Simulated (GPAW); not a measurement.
**Work function of honeycomb SnS monolayer at several levels**

How far do functional and basis move the work function of honeycomb SnS monolayer? Where a layer proves gapped, the work function hangs on where the smearing puts the Fermi level, and the band edges take its place.

Calculated with GPAW 26.7.0; GPAW, PAW setups; layer in a repeated cell with vacuum, relaxation of atoms and in-plane cell, in the first sound run; inputs show where later runs differ.

### 1. Set-up

The cell holds 2 atoms: 1 S and 1 Sn. Its edges and angles: a = 3.750 Å, b = 3.750 Å, c = 19.460 Å, α = 90.0°, β = 90.0°, γ = 120.0°. Vacuum lies along c.

### 2. Relaxing the atoms

The atoms are relaxed first, since the surface dipole, and with it the work function, follows the positions of the outer layers.

Input file run.py:

```python
import json
import numpy as np
from ase import Atoms
from ase.filters import FrechetCellFilter
from ase.optimize import BFGS
from gpaw import GPAW, PW

slab = Atoms(
    ['S', 'Sn'],
    positions=[
        [1.87500, 1.08253, 9.00000],
        [-0.00000, 2.16506, 10.46000]],
    cell=[[3.75, 0.0, 0.0], [-1.875, 3.2476, 0.0], [0.0, 0.0, 19.46]],
    pbc=[True, True, True])

slab.calc = GPAW(mode=PW(600), xc='PBE', kpts={'size': (9, 9, 1), 'gamma': True},
                 occupations={'name': 'fermi-dirac', 'width': 0.05}, nbands='200%',
                 convergence={'density': 1e-05}, maxiter=200,
                 symmetry={'tolerance': 1e-3}, txt='slab.txt')
result = {}
# The in-plane cell is free; stress needs a cell that repeats along all three vectors
path = []
opt = BFGS(FrechetCellFilter(slab, mask=[1, 1, 0, 0, 0, 1]), maxstep=0.2)
opt.attach(lambda: path.append((slab.get_potential_energy(), slab.positions.tolist(), slab.get_forces().tolist())))
result['relaxed'] = bool(opt.run(fmax=0.02, steps=45))
result['path'] = path
result['cell'] = slab.cell.tolist()
print('in-plane lattice', slab.cell.cellpar().round(4)[[0, 1, 5]])
energy = slab.get_potential_energy()
fermi = slab.calc.get_fermi_level()
v = slab.calc.get_electrostatic_potential().mean((0, 1)) - fermi
n = slab.calc.get_pseudo_density().mean((0, 1))
L = slab.cell[2, 2]
z = np.arange(len(v)) * L / len(v)
low, high = slab.positions[:, 2].min(), slab.positions[:, 2].max()
below, above = np.interp([low - 6.8, high + 6.8], z, v)
slopes = [np.interp(x, z, np.gradient(v, z)) for x in (low - 6.8, high + 6.8)]
eps = np.array([[slab.calc.get_eigenvalues(k, s) for k in range(len(slab.calc.get_ibz_k_points()))]
                for s in range(slab.calc.get_number_of_spins())]) - fermi
top, bottom = eps[eps < 0].max(), eps[eps > 0].min()
dipole = slab.get_dipole_moment()[2]
print(f'energy {energy:.4f} eV, Fermi level {fermi:.4f} eV, dipole {dipole:.5f} e A')
print(f'potential 6.8 A off the faces, from the Fermi level: lower {below:.4f} eV, upper {above:.4f} eV')
print(f'slope of the potential there: lower {slopes[0]:.5f}, upper {slopes[1]:.5f} eV/A')
print(f'nearest levels on the mesh: {top:.4f} and {bottom:.4f} eV')
print('magnetic moment', round(slab.get_magnetic_moment(), 3))
result.update(energy=energy, fermi=fermi, dipole=dipole, below=below, above=above, slopes=slopes, edges=[top, bottom],
              z=z.tolist(), v=v.tolist(), n=n.tolist(), positions=slab.positions.tolist(),
              forces=slab.get_forces(apply_constraint=False).tolist(), moments=slab.get_magnetic_moments().tolist())
json.dump(result, open('result.json', 'w'))
```

On the command line:

```bash
> OMP_NUM_THREADS=1 OPENBLAS_NUM_THREADS=1 python run.py
```

Log:

```text
Step          Energy          fmax
BFGS:    0       -8.821681        0.006032
in-plane lattice [  3.75   3.75 120.  ]
energy -8.8217 eV, Fermi level -2.6568 eV, dipole 0.09522 e A
potential 6.8 A off the faces, from the Fermi level: lower 5.0799 eV, upper 4.7599 eV
slope of the potential there: lower 0.07274, upper 0.07272 eV/A
nearest levels on the mesh: -1.1575 and 1.1715 eV
magnetic moment 0.0
```

Elapsed: 29 s, on 1 thread of Intel Xeon at 2.60GHz (Ice Lake), shared host; peak memory 0.27 GiB.

Numbers from this step:

* dipole along the normal: 0.09522 e·Å
* levels nearest the Fermi level on the mesh: -1.158, 1.171 eV from the Fermi level

Electrostatic potential energy of an electron (without an applied field's), less the Fermi level, planar mean against z:

| z (Å) | electrostatic potential energy of an electron (without an applied field's), less the Fermi level, planar mean (eV) |
| --- | --- |
| 0.0 | 4.92 |
| 0.5 | 4.96 |
| 1.0 | 4.99 |
| 1.5 | 5.03 |
| 2.0 | 5.07 |
| 2.5 | 5.10 |
| 3.0 | 5.14 |
| 3.5 | 5.17 |
| 4.0 | 5.21 |
| 4.5 | 5.25 |
| 5.0 | 5.28 |
| 5.5 | 5.32 |
| 6.0 | 5.35 |
| 6.5 | 5.37 |
| 7.0 | 5.35 |
| 7.5 | 5.10 |
| 8.0 | 3.80 |
| 8.5 | -1.98 |
| 9.0 | -12.9 |
| 9.5 | -6.04 |
| 10.0 | -9.16 |
| 10.5 | -15.7 |
| 11.0 | -6.28 |
| 11.5 | 1.00 |
| 12.0 | 3.42 |
| 12.5 | 4.15 |
| 13.0 | 4.38 |
| 13.5 | 4.47 |
| 14.0 | 4.52 |
| 14.5 | 4.56 |
| 15.0 | 4.60 |
| 15.5 | 4.63 |
| 16.0 | 4.67 |
| 16.5 | 4.70 |
| 17.0 | 4.74 |
| 17.5 | 4.78 |
| 18.0 | 4.81 |
| 18.5 | 4.85 |
| 19.0 | 4.89 |

Pseudo valence density, planar mean against z:

| z (Å) | pseudo valence density, planar mean (e/Å³) |
| --- | --- |
| 5 | 1.1e-5 |
| 6 | 2.0e-4 |
| 7 | 0.00414 |
| 8 | 0.0880 |
| 9 | 0.303 |
| 10 | 0.561 |
| 11 | 0.373 |
| 12 | 0.0333 |
| 13 | 0.00276 |
| 14 | 2.1e-4 |
| 15 | 1.5e-5 |

The starting forces already met the threshold, so no step was taken. The largest force left on a free atom is 0.0060 eV/Å.

### 3. The slab's potential

The work function is the vacuum plateau of the electrostatic potential less the Fermi level; a dipole layer lets the two faces have plateaus of their own.

This step: GPAW, PAW setups; slab in vacuum (GPAW 26.7.0).

run.py, as its differences from that of step 2:

```diff
@@ -3,4 +3,2 @@
 from ase import Atoms
-from ase.filters import FrechetCellFilter
-from ase.optimize import BFGS
 from gpaw import GPAW, PW
@@ -11,19 +9,12 @@
         [1.87500, 1.08253, 9.00000],
-        [-0.00000, 2.16506, 10.46000]],
+        [0.00000, 2.16506, 10.46000]],
     cell=[[3.75, 0.0, 0.0], [-1.875, 3.2476, 0.0], [0.0, 0.0, 19.46]],
-    pbc=[True, True, True])
+    pbc=[True, True, False])
 
-slab.calc = GPAW(mode=PW(600), xc='PBE', kpts={'size': (9, 9, 1), 'gamma': True},
+slab.calc = GPAW(mode=PW(400), xc='PBE', kpts={'size': (9, 9, 1), 'gamma': True},
                  occupations={'name': 'fermi-dirac', 'width': 0.05}, nbands='200%',
                  convergence={'density': 1e-05}, maxiter=200,
+                 poissonsolver={'dipolelayer': 'xy'},
                  symmetry={'tolerance': 1e-3}, txt='slab.txt')
 result = {}
-# The in-plane cell is free; stress needs a cell that repeats along all three vectors
-path = []
-opt = BFGS(FrechetCellFilter(slab, mask=[1, 1, 0, 0, 0, 1]), maxstep=0.2)
-opt.attach(lambda: path.append((slab.get_potential_energy(), slab.positions.tolist(), slab.get_forces().tolist())))
-result['relaxed'] = bool(opt.run(fmax=0.02, steps=45))
-result['path'] = path
-result['cell'] = slab.cell.tolist()
-print('in-plane lattice', slab.cell.cellpar().round(4)[[0, 1, 5]])
 energy = slab.get_potential_energy()
```

Log:

```text
energy -8.6840 eV, Fermi level -2.6632 eV, dipole 0.07612 e A
potential 6.8 A off the faces, from the Fermi level: lower 5.4967 eV, upper 4.3651 eV
slope of the potential there: lower -0.00003, upper 0.00003 eV/A
nearest levels on the mesh: -1.1699 and 1.1610 eV
magnetic moment 0.0
```

Elapsed: 15 s, on 1 thread; peak memory 0.19 GiB.

This step gave:

```
dipole along the normal                    : 0.07612 e·Å
levels nearest the Fermi level on the mesh : -1.170, 1.161 eV from the Fermi level
upper work function                        : 4.365 eV
lower work function                        : 5.497 eV
upper ionisation energy                    : 5.535 eV
```

Electrostatic potential energy of an electron (without an applied field's), less the Fermi level, planar mean against z:

| z (Å) | electrostatic potential energy of an electron (without an applied field's), less the Fermi level, planar mean (eV) |
| --- | --- |
| 0.0 | 4.93 |
| 0.5 | 5.50 |
| 1.0 | 5.50 |
| 1.5 | 5.50 |
| 2.0 | 5.50 |
| 2.5 | 5.50 |
| 3.0 | 5.50 |
| 3.5 | 5.50 |
| 4.0 | 5.50 |
| 4.5 | 5.50 |
| 5.0 | 5.50 |
| 5.5 | 5.50 |
| 6.0 | 5.49 |
| 6.5 | 5.48 |
| 7.0 | 5.42 |
| 7.5 | 5.14 |
| 8.0 | 3.82 |
| 8.5 | -2.02 |
| 9.0 | -12.9 |
| 9.5 | -6.03 |
| 10.0 | -9.20 |
| 10.5 | -15.7 |
| 11.0 | -6.30 |
| 11.5 | 0.976 |
| 12.0 | 3.38 |
| 12.5 | 4.09 |
| 13.0 | 4.29 |
| 13.5 | 4.34 |
| 14.0 | 4.36 |
| 14.5 | 4.36 |
| 15.0 | 4.36 |
| 15.5 | 4.36 |
| 16.0 | 4.36 |
| 16.5 | 4.37 |
| 17.0 | 4.37 |
| 17.5 | 4.37 |
| 18.0 | 4.37 |
| 18.5 | 4.37 |
| 19.0 | 4.37 |

Pseudo valence density, planar mean against z:

z (Å), pseudo valence density, planar mean (e/Å³) and a bar:
```
        5       0.00 
        6       0.00 
        7       0.00 
        8       0.09 #####
        9       0.31 ################
       10       0.56 ##############################
       11       0.37 ####################
       12       0.03 ##
       13       0.00 
       14       0.00 
       15       0.00
```

The layer is gapped, so the Fermi level lies somewhere inside the gap, set by smearing and numerics, and these work functions are no property of the material; the band edges below the vacuum level are. The potential is flat to 3.3e-5 eV/Å where it is read, so the vacuum is wide enough.

### 4. Self-consistent run: xc = "vdW-DF2"

The same geometry under vdW-DF2, to see how far the functional moves the levels against the vacuum (the van der Waals functionals take revPBE setups).

run.py, as its differences from that of step 3:

```diff
@@ -13,3 +13,3 @@
 
-slab.calc = GPAW(mode=PW(400), xc='PBE', kpts={'size': (9, 9, 1), 'gamma': True},
+slab.calc = GPAW(mode=PW(400), xc='vdW-DF2', kpts={'size': (9, 9, 1), 'gamma': True},
                  occupations={'name': 'fermi-dirac', 'width': 0.05}, nbands='200%',
```

Log:

```text
energy -135.3053 eV, Fermi level -2.7730 eV, dipole 0.08921 e A
potential 6.8 A off the faces, from the Fermi level: lower 5.7632 eV, upper 4.4371 eV
slope of the potential there: lower -0.00004, upper 0.00005 eV/A
nearest levels on the mesh: -1.3363 and 1.0625 eV
magnetic moment 0.0
```

It took 27 s on 1 thread; peak memory 0.34 GiB.

Numbers from this step:

```yaml
dipole_along_the_normal: 0.08921 e·Å
levels_nearest_the_fermi_level_on_the_mesh: -1.336, 1.062 eV from the Fermi level
upper_work_function: 4.437 eV
lower_work_function: 5.763 eV
upper_ionisation_energy: 5.773 eV
```

The electrostatic potential energy of an electron (without an applied field's), less the Fermi level, planar mean by z:

| z (Å) | electrostatic potential energy of an electron (without an applied field's), less the Fermi level, planar mean (eV) |
| --- | --- |
| 0.0 | 5.10 |
| 0.5 | 5.76 |
| 1.0 | 5.76 |
| 1.5 | 5.76 |
| 2.0 | 5.76 |
| 2.5 | 5.76 |
| 3.0 | 5.76 |
| 3.5 | 5.76 |
| 4.0 | 5.76 |
| 4.5 | 5.76 |
| 5.0 | 5.76 |
| 5.5 | 5.76 |
| 6.0 | 5.76 |
| 6.5 | 5.74 |
| 7.0 | 5.67 |
| 7.5 | 5.35 |
| 8.0 | 3.96 |
| 8.5 | -1.95 |
| 9.0 | -12.9 |
| 9.5 | -6.12 |
| 10.0 | -9.40 |
| 10.5 | -15.9 |
| 11.0 | -6.51 |
| 11.5 | 0.832 |
| 12.0 | 3.33 |
| 12.5 | 4.10 |
| 13.0 | 4.34 |
| 13.5 | 4.41 |
| 14.0 | 4.43 |
| 14.5 | 4.43 |
| 15.0 | 4.44 |
| 15.5 | 4.44 |
| 16.0 | 4.44 |
| 16.5 | 4.44 |
| 17.0 | 4.44 |
| 17.5 | 4.44 |
| 18.0 | 4.44 |
| 18.5 | 4.44 |
| 19.0 | 4.44 |

Pseudo valence density, planar mean against z:

z (Å), pseudo valence density, planar mean (e/Å³) and a bar:
```
        5       0.00 
        6       0.00 
        7       0.00 
        8       0.09 #####
        9       0.31 #################
       10       0.56 ##############################
       11       0.37 ####################
       12       0.03 ##
       13       0.00 
       14       0.00 
       15       0.00
```

Force by atom:

| atom | x (eV/Å) | y (eV/Å) | z (eV/Å) | size |
| --- | --- | --- | --- | --- |
| S1 | 0.000 | 0.000 | -0.493 | 0.493 |
| Sn2 | 0.000 | 0.000 | 0.501 | 0.501 |

The highest filled level lies 1.34 eV under the Fermi level, so the ionisation energy from the upper face is 4.437 + 1.34 = 5.773 eV, against 5.535 eV in the base run.

### 5. Self-consistent run: xc = "LDA"

The same geometry under LDA, to see how far the functional moves the levels against the vacuum.

run.py, as its differences from that of step 4:

```diff
@@ -13,3 +13,3 @@
 
-slab.calc = GPAW(mode=PW(400), xc='vdW-DF2', kpts={'size': (9, 9, 1), 'gamma': True},
+slab.calc = GPAW(mode=PW(400), xc='LDA', kpts={'size': (9, 9, 1), 'gamma': True},
                  occupations={'name': 'fermi-dirac', 'width': 0.05}, nbands='200%',
```

Log:

```text
energy -9.6850 eV, Fermi level -2.9048 eV, dipole 0.07484 e A
potential 6.8 A off the faces, from the Fermi level: lower 5.7169 eV, upper 4.6044 eV
slope of the potential there: lower -0.00003, upper 0.00003 eV/A
nearest levels on the mesh: -1.1501 and 1.1031 eV
magnetic moment 0.0
```

It took 15 s on 1 thread; peak memory 0.18 GiB.

Numbers from this step:

| Property | Result |
| --- | --- |
| dipole along the normal | 0.07484 e·Å |
| levels nearest the Fermi level on the mesh | -1.150, 1.103 eV from the Fermi level |
| upper work function | 4.604 eV |
| lower work function | 5.717 eV |
| upper ionisation energy | 5.755 eV |

Table of electrostatic potential energy of an electron (without an applied field's), less the Fermi level, planar mean by z:

z (Å), electrostatic potential energy of an electron (without an applied field's), less the Fermi level, planar mean (eV) and a bar from the least value:
```
      0.0        5.2 #############################
      0.5        5.7 ##############################
      1.0        5.7 ##############################
      1.5        5.7 ##############################
      2.0        5.7 ##############################
      2.5        5.7 ##############################
      3.0        5.7 ##############################
      3.5        5.7 ##############################
      4.0        5.7 ##############################
      4.5        5.7 ##############################
      5.0        5.7 ##############################
      5.5        5.7 ##############################
      6.0        5.7 ##############################
      6.5        5.7 ##############################
      7.0        5.6 ##############################
      7.5        5.4 #############################
      8.0        4.0 ############################
      8.5       -1.8 ###################
      9.0      -12.6 ####
      9.5       -5.7 ##############
     10.0       -8.9 #########
     10.5      -15.3 
     11.0       -6.0 #############
     11.5        1.3 ########################
     12.0        3.6 ###########################
     12.5        4.3 ############################
     13.0        4.5 ############################
     13.5        4.6 ############################
     14.0        4.6 ############################
     14.5        4.6 ############################
     15.0        4.6 ############################
     15.5        4.6 ############################
     16.0        4.6 ############################
     16.5        4.6 ############################
     17.0        4.6 ############################
     17.5        4.6 ############################
     18.0        4.6 ############################
     18.5        4.6 ############################
     19.0        4.6 ############################
```

The highest filled level lies 1.15 eV under the Fermi level, so the ionisation energy from the upper face is 4.604 + 1.15 = 5.755 eV, against 5.535 eV in the base run.

### 6. OptPBE vdW: xc = "optPBE-vdW"

The same geometry under optPBE-vdW, to see how far the functional moves the levels against the vacuum (the van der Waals functionals take revPBE setups).

run.py, as its differences from that of step 5:

```diff
@@ -13,3 +13,3 @@
 
-slab.calc = GPAW(mode=PW(400), xc='LDA', kpts={'size': (9, 9, 1), 'gamma': True},
+slab.calc = GPAW(mode=PW(400), xc='optPBE-vdW', kpts={'size': (9, 9, 1), 'gamma': True},
                  occupations={'name': 'fermi-dirac', 'width': 0.05}, nbands='200%',
```

Log:

```text
energy -29.3686 eV, Fermi level -2.6759 eV, dipole 0.08207 e A
potential 6.8 A off the faces, from the Fermi level: lower 5.5896 eV, upper 4.3696 eV
slope of the potential there: lower -0.00003, upper 0.00004 eV/A
nearest levels on the mesh: -1.3142 and 1.0645 eV
magnetic moment 0.0
```

The job ended after 27 s (1 thread; peak memory 0.34 GiB).

This step gave:

| Property | Result |
| --- | --- |
| dipole along the normal | 0.08207 e·Å |
| levels nearest the Fermi level on the mesh | -1.314, 1.065 eV from the Fermi level |
| upper work function | 4.370 eV |
| lower work function | 5.590 eV |
| upper ionisation energy | 5.684 eV |

Table of electrostatic potential energy of an electron (without an applied field's), less the Fermi level, planar mean by z:

z (Å), electrostatic potential energy of an electron (without an applied field's), less the Fermi level, planar mean (eV) and a bar from the least value:
```
      0.0        5.0 #############################
      0.5        5.6 ##############################
      1.0        5.6 ##############################
      1.5        5.6 ##############################
      2.0        5.6 ##############################
      2.5        5.6 ##############################
      3.0        5.6 ##############################
      3.5        5.6 ##############################
      4.0        5.6 ##############################
      4.5        5.6 ##############################
      5.0        5.6 ##############################
      5.5        5.6 ##############################
      6.0        5.6 ##############################
      6.5        5.6 ##############################
      7.0        5.5 ##############################
      7.5        5.2 #############################
      8.0        3.8 ############################
      8.5       -2.1 ###################
      9.0      -12.9 ####
      9.5       -6.1 ##############
     10.0       -9.3 #########
     10.5      -15.8 
     11.0       -6.5 #############
     11.5        0.9 #######################
     12.0        3.3 ###########################
     12.5        4.0 ############################
     13.0        4.3 ############################
     13.5        4.3 ############################
     14.0        4.4 ############################
     14.5        4.4 ############################
     15.0        4.4 ############################
     15.5        4.4 ############################
     16.0        4.4 ############################
     16.5        4.4 ############################
     17.0        4.4 ############################
     17.5        4.4 ############################
     18.0        4.4 ############################
     18.5        4.4 ############################
     19.0        4.4 ############################
```

The highest filled level lies 1.31 eV under the Fermi level, so the ionisation energy from the upper face is 4.370 + 1.31 = 5.684 eV, against 5.535 eV in the base run.

### 7. Self-consistent run: xc = "revPBE"

The same geometry under revPBE, to see how far the functional moves the levels against the vacuum.

run.py, as its differences from that of step 6:

```diff
@@ -13,3 +13,3 @@
 
-slab.calc = GPAW(mode=PW(400), xc='optPBE-vdW', kpts={'size': (9, 9, 1), 'gamma': True},
+slab.calc = GPAW(mode=PW(400), xc='revPBE', kpts={'size': (9, 9, 1), 'gamma': True},
                  occupations={'name': 'fermi-dirac', 'width': 0.05}, nbands='200%',
```

Log:

```text
energy -8.2136 eV, Fermi level -2.5772 eV, dipole 0.07659 e A
potential 6.8 A off the faces, from the Fermi level: lower 5.4114 eV, upper 4.2728 eV
slope of the potential there: lower -0.00003, upper 0.00003 eV/A
nearest levels on the mesh: -1.1736 and 1.2005 eV
magnetic moment 0.0
```

Run time: 16 s. Hardware: 1 thread; peak memory 0.19 GiB.

Numbers from this step:

* dipole along the normal: 0.07659 e·Å
* levels nearest the Fermi level on the mesh: -1.174, 1.200 eV from the Fermi level
* upper work function: 4.273 eV
* lower work function: 5.411 eV
* upper ionisation energy: 5.446 eV

The highest filled level lies 1.17 eV under the Fermi level, so the ionisation energy from the upper face is 4.273 + 1.17 = 5.446 eV, against 5.535 eV in the base run.

[end of part 1 of 2]

[Logs are printed without paths, hosts, clocks, repeated set-up lines and the standing remarks that a program may print on its own settings, such as how far it seeks lower states.]

[Hosts, paths, dates, database ids (printed as entryN), source tags and the programs' standing remarks are cut or masked in the printed files.]
